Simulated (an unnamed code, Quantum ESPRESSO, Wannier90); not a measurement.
# zigzag Ir chain, bond 2.30 Å, width 0.8 Å: Wannier functions and conductance, part 2 of 5

Aim: a Wannier model and the conductance steps that follow from it, for this wire: zigzag Ir chain, bond 2.30 Å, width 0.8 Å.

Quantum ESPRESSO 7.5 and Wannier90 3.1.0; plane-wave DFT, PBE, GBRV ultrasoft pseudopotentials; cross-check by the unnamed code with PAW datasets.

So far. Step 2 (Ground state): The run needed 12 iterations to bring the estimated error under 1e-07 Ry; the largest force on any atom, held or free, is 1.25 eV/Å.

## (4) Neighbour list from wannier90 -pp

Level of this step: maximally localised Wannier functions and ballistic conductance; plane-wave DFT, PBE, GBRV ultrasoft pseudopotentials (Wannier90).

The .win file sets projections and windows: states in the frozen window are kept exactly, the outer window gives room to disentangle.

Contents of wan.win:

```
num_wann = 18
num_bands = 39
num_iter = 200
num_print_cycles = 20
conv_tol = 1e-8
conv_window = 5
guiding_centres = true
dis_num_iter = 1500
dis_conv_tol = 1e-8
dis_win_min = -13.6871
dis_win_max = 6.3129
dis_froz_max = -1.1871
search_shells = 120
fermi_energy = -2.6871

transport = true
transport_mode = bulk
one_dim_axis = z
dist_cutoff = 17.15
dist_cutoff_mode = one_dim
tran_win_min = -4.0
tran_win_max = 2.0
tran_energy_step = 0.02

bands_plot = true
bands_num_points = 96
begin kpoint_path
G 0.0 0.0 0.0 Z 0.0 0.0 0.5
end kpoint_path

begin projections
Ir:s;p;d
end projections

begin unit_cell_cart
ang
  9.0000000000 0.0000000000 0.0000000000
  0.0000000000 8.0000000000 0.0000000000
  0.0000000000 0.0000000000 4.3127717306
end unit_cell_cart

begin atoms_frac
  Ir -0.0444444444 0.0000000000 0.0000000000
  Ir 0.0444444444 0.0000000000 0.5000000000
end atoms_frac

mp_grid = 1 1 8
begin kpoints
  0.0 0.0 0.0000000000
  0.0 0.0 0.1250000000
  0.0 0.0 0.2500000000
  0.0 0.0 0.3750000000
  0.0 0.0 0.5000000000
  0.0 0.0 0.6250000000
  0.0 0.0 0.7500000000
  0.0 0.0 0.8750000000
end kpoints
```

Command:

```bash
> OMP_NUM_THREADS=1 wannier90.x -pp wan > wan.pp.log
```

Log:

```text
+---------------------------------------------------+
             |                                                   |
             |                   WANNIER90                       |
             |                                                   |
             +---------------------------------------------------+
             |                                                   |
             |        Welcome to the Maximally-Localized         |
             |        Generalized Wannier Functions code         |
             |                             |
             |                                                   |
             |                                                   |
             |  Wannier90 Developer Group:                       |
             |    Giovanni Pizzi    (EPFL)                       |
             |    Valerio Vitale    (Cambridge)                  |
             |    David Vanderbilt  (Rutgers University)         |
             |    Nicola Marzari    (EPFL)                       |
             |    Ivo Souza         (Universidad del Pais Vasco) |
             |    Arash A. Mostofi  (Imperial College London)    |
             |    Jonathan R. Yates (University of Oxford)       |
             |                                                   |
             |  For the full list of Wannier90 3.x authors,      |
             |  please check the code documentation and the      |
             |  README on the GitHub page of the code            |
             |                                                   |
             |                                                   |
             |  Please cite                                      |
             |                                                   |
             |  [ref] "Wannier90 as a community code:            |
             |        new features and applications",            |
             |        G. Pizzi et al., J. Phys. Cond. Matt. 32,  |
             |        165902 (2020).                             |
             |            |
             |                                                   |
             |  in any publications arising from the use of      |
             |  this code. For the method please cite            |
             |                                                   |
             |  [ref] "Maximally Localized Generalised Wannier   |
             |         Functions for Composite Energy Bands"     |
             |         N. Marzari and D. Vanderbilt              |
             |         Phys. Rev. B 56 12847 (1997)              |
             |                                                   |
             |  [ref] "Maximally Localized Wannier Functions     |
             |         for Entangled Energy Bands"               |
             |         I. Souza, N. Marzari and D. Vanderbilt    |
             |         Phys. Rev. B 65 035109 (2001)             |
             |                                                   |
             |                                                   |
             | Copyright (c) 1996-2020                           |
             |        The Wannier90 Developer Group and          |
             |        individual contributors                    |
             |                                                   |
             |      Release: 3.1.0        5th March    2020      |
             |                                                   |
             | This program is free software; you can            |
             | redistribute it and/or modify it under the terms  |
             | of the GNU General Public License as published by |
             | the Free Software Foundation; either version 2 of |
             | the License, or (at your option) any later version|
             |                                                   |
             | This program is distributed in the hope that it   |
             | will be useful, but WITHOUT ANY WARRANTY; without |
             | even the implied warranty of MERCHANTABILITY or   |
             | FITNESS FOR A PARTICULAR PURPOSE. See the GNU     |
             | General Public License for more details.          |
             |                                                   |
             | You should have received a copy of the GNU General|
             | Public License along with this program; if not,   |
             | write to the Free Software Foundation, Inc.,      |
             | 675 Mass Ave, Cambridge, MA 02139, USA.           |
             |                                                   |
             +---------------------------------------------------+
[date or host left out]
             +---------------------------------------------------+

 ******************************************************************************
 * -> Using CODATA 2006 constant values                                       *
 *    (                      *
 * -> Using Bohr value from CODATA                                            *
 ******************************************************************************

 Running in serial (with parallel executable)

                                    ------
                                    SYSTEM
                                    ------

                              Lattice Vectors (Ang)
                    a_1     9.000000   0.000000   0.000000
                    a_2     0.000000   8.000000   0.000000
                    a_3     0.000000   0.000000   4.312772

                   Unit Cell Volume:     310.51956  (Ang^3)

                        Reciprocal-Space Vectors (Ang^-1)
                    b_1     0.698132   0.000000   0.000000
                    b_2     0.000000   0.785398   0.000000
                    b_3     0.000000   0.000000   1.456879

 *----------------------------------------------------------------------------*
 |   Site       Fractional Coordinate          Cartesian Coordinate (Ang)     |
 +----------------------------------------------------------------------------+
 | Ir   1  -0.04444   0.00000   0.00000   |   -0.40000   0.00000   0.00000    |
 | Ir   2   0.04444   0.00000   0.50000   |    0.40000   0.00000   2.15639    |
 *----------------------------------------------------------------------------*
                                ------------
                                K-POINT GRID
                                ------------

             Grid size =  1 x  1 x  8      Total points =    8

 *---------------------------------- MAIN ------------------------------------*
 |  Number of Wannier Functions               :                18             |
[...]
|  Use phases for initial projections        :                 F             |
 |  Iterations before starting guiding centres:                 0             |
 |  Iterations between using guiding centres  :                 1             |
 *----------------------------------------------------------------------------*
 *------------------------------- DISENTANGLE --------------------------------*
 |  Using band disentanglement                :                 T             |
 |  Total number of iterations                :              1500             |
 |  Mixing ratio                              :             0.500             |
 |  Convergence tolerence                     :         1.000E-08             |
 |  Convergence window                        :                 3             |
 *----------------------------------------------------------------------------*
 *-------------------------------- PLOTTING ----------------------------------*
 |  Plotting interpolated bandstructure       :                 T             |
 |   Number of K-path sections                :                 1             |
 |   Divisions along first K-path section     :                96             |
 |   Output format                            :           gnuplot             |
 |   Output mode                              :               s-k             |
 *----------------------------------------------------------------------------*
 |   K-space path sections:                                                   |
 |    From: G       0.000  0.000  0.000     To: Z       0.000  0.000  0.500   |
 *----------------------------------------------------------------------------*
 *------------------------------- TRANSPORT ----------------------------------*
 |  Transport mode                            :              bulk             |
 |   Hamiltonian from external files          :                 F             |
 |   System extended in                       :                 z             |
 |   Centre of the unit cell to which WF are translated (fract. coords):      |
 |                                       0.000000,    0.000000,    0.000000   |
 |  Fermi energy (eV)                         :            -2.687             |
 *----------------------------------------------------------------------------*

 *---------------------------------- K-MESH ----------------------------------*
 +----------------------------------------------------------------------------+
 |                    Distance to Nearest-Neighbour Shells                    |
 |                    ------------------------------------                    |
 |          Shell             Distance (Ang^-1)          Multiplicity         |
 |          -----             -----------------          ------------         |
 |             1                   0.182110                      2            |
 |             2                   0.364220                      2            |
 |             3                   0.546330                      2            |
 |             4                   0.698132                      2            |
 |             5                   0.721493                      4            |
 |             6                   0.728439                      2            |
 |             7                   0.785398                      2            |
 |             8                   0.787429                      4            |
 |             9                   0.806235                      4            |
 |            10                   0.865740                      4            |
 |            11                   0.886490                      4            |
 |            12                   0.910549                      2            |
 |            13                   0.956727                      4            |
 |            14                   1.008966                      4            |
 |            15                   1.050827                      4            |
 |            16                   1.066491                      8            |
[...]
|           113                   2.375094                      8            |
 |           114                   2.384179                      4            |
 |           115                   2.404953                      4            |
 |           116                   2.415045                      8            |
 |           117                   2.418704                      4            |
 |           118                   2.424841                      8            |
 |           119                   2.425449                      8            |
 |           120                   2.441802                      4            |
 +----------------------------------------------------------------------------+
 | The b-vectors are chosen automatically                                     |
 | SVD found small singular value, Rejecting this shell and trying the next   |
 | The following shells are used:   1,  4,  7                                 |
 +----------------------------------------------------------------------------+
 |                        Shell   # Nearest-Neighbours                        |
 |                        -----   --------------------                        |
 |                          1               2                                 |
 |                          4               2                                 |
 |                          7               2                                 |
 +----------------------------------------------------------------------------+
 | Completeness relation is fully satisfied [Eq. (B1), PRB 56, 12847 (1997)]  |
 +----------------------------------------------------------------------------+
 |                  b_k Vectors (Ang^-1) and Weights (Ang^2)                  |
 |                  ----------------------------------------                  |
 |            No.         b_k(x)      b_k(y)      b_k(z)        w_b           |
 |            ---        --------------------------------     --------        |
 |             1         0.000000    0.000000    0.182110    15.076592        |
 |             2         0.000000    0.000000   -0.182110    15.076592        |
 |             3         0.698132    0.000000    0.000000     1.025877        |
 |             4        -0.698132    0.000000    0.000000     1.025877        |
 |             5         0.000000    0.785398    0.000000     0.810569        |
 |             6         0.000000   -0.785398    0.000000     0.810569        |
 +----------------------------------------------------------------------------+
 |                           b_k Directions (Ang^-1)                          |
 |                           -----------------------                          |
 |            No.           x           y           z                         |
 |            ---        --------------------------------                     |
 |             1         0.000000    0.000000    0.182110                     |
 |             2         0.698132    0.000000    0.000000                     |
 |             3         0.000000    0.785398    0.000000                     |
 +----------------------------------------------------------------------------+

 *============================================================================*

 Starting a new Wannier90 calculation ...

 Exiting... wan.nnkp written.
```

## (5) Overlaps and projections

pw2wannier90.x computes the overlaps between neighbouring k-points and the projections.

Contents of wan.p2w.in:

```
&inputpp
  prefix = 'nscf'
  outdir = './out'
  seedname = 'wan'
  write_mmn = .true.
  write_amn = .true.
  write_unk = .false.
/
```

Command:

```bash
> OMP_NUM_THREADS=1 mpirun -n 2 pw2wannier90.x -in wan.p2w.in > wan.p2w.out
```

Log:

```text
[banner, memory and clock lines left out]
Program PW2WANNIER v.7.5 starts

          URL

     Reading nscf_save data

     ./out/nscf.save/

     IMPORTANT: XC functional enforced from input :
     Exchange-correlation= PBE
                           (   1   4   3   4   0   0   0)
     Any further DFT definition will be discarded
     Please, verify this is what you really want

     negative rho (up, down):  6.382E-01 0.000E+00
     Reading collected, re-writing distributed wavefunctions

      Spin CASE ( default = unpolarized )

  Wannier mode is: standalone

  -----------------
  *** Reading nnkp
  -----------------

  Checking info from wannier.nnkp file

  - Real lattice is ok
  - Reciprocal lattice is ok
  - K-points are ok
  - Number of wannier functions is ok ( 18)
  - All guiding functions are given

  Projections:
   -0.044440    0.000000    0.000000  0  1  1    1.000000
   -0.044440    0.000000    0.000000  1  1  1    1.000000
   -0.044440    0.000000    0.000000  1  2  1    1.000000
   -0.044440    0.000000    0.000000  1  3  1    1.000000
   -0.044440    0.000000    0.000000  2  1  1    1.000000
   -0.044440    0.000000    0.000000  2  2  1    1.000000
   -0.044440    0.000000    0.000000  2  3  1    1.000000
   -0.044440    0.000000    0.000000  2  4  1    1.000000
   -0.044440    0.000000    0.000000  2  5  1    1.000000
    0.044440    0.000000    0.239598  0  1  1    1.000000
    0.044440    0.000000    0.239598  1  1  1    1.000000
    0.044440    0.000000    0.239598  1  2  1    1.000000
    0.044440    0.000000    0.239598  1  3  1    1.000000
    0.044440    0.000000    0.239598  2  1  1    1.000000
    0.044440    0.000000    0.239598  2  2  1    1.000000
    0.044440    0.000000    0.239598  2  3  1    1.000000
    0.044440    0.000000    0.239598  2  4  1    1.000000
    0.044440    0.000000    0.239598  2  5  1    1.000000

  Reading data about k-point neighbours

  All neighbours are found

  Opening pp-files

  *** Compute  A projections

  Number of local k points =        8
       1       2       3       4       5       6       7       8
  AMN calculated

  ---------------
  *** Compute  M
  ---------------

  Number of local k points =        8
       1       2       3       4       5       6       7       8
  MMN calculated

  *** Orbital terms are not computed

  *** SHC terms are not computed

  ----------------
  *** Write bands
  ----------------

  *** Plot info is not printed

  *** Parity info is not printed

  ------------
  *** Stop pp
  ------------

     Internal routines:
```

(Continued in part 3 of 5.)

[Logs are printed without paths, hosts, clocks, repeated set-up lines and the standing remarks that a program may print on its own settings, such as how far it seeks lower states.]

[Hosts, paths, dates, database ids (printed as entryN), source tags and the programs' standing remarks are cut or masked in the printed files.]

[Maps of the electrostatic potential energy from the unnamed code leave out the sawtooth potential of an applied field or a dipole correction, so their vacuum need not be flat; planar profiles and work functions include it.]
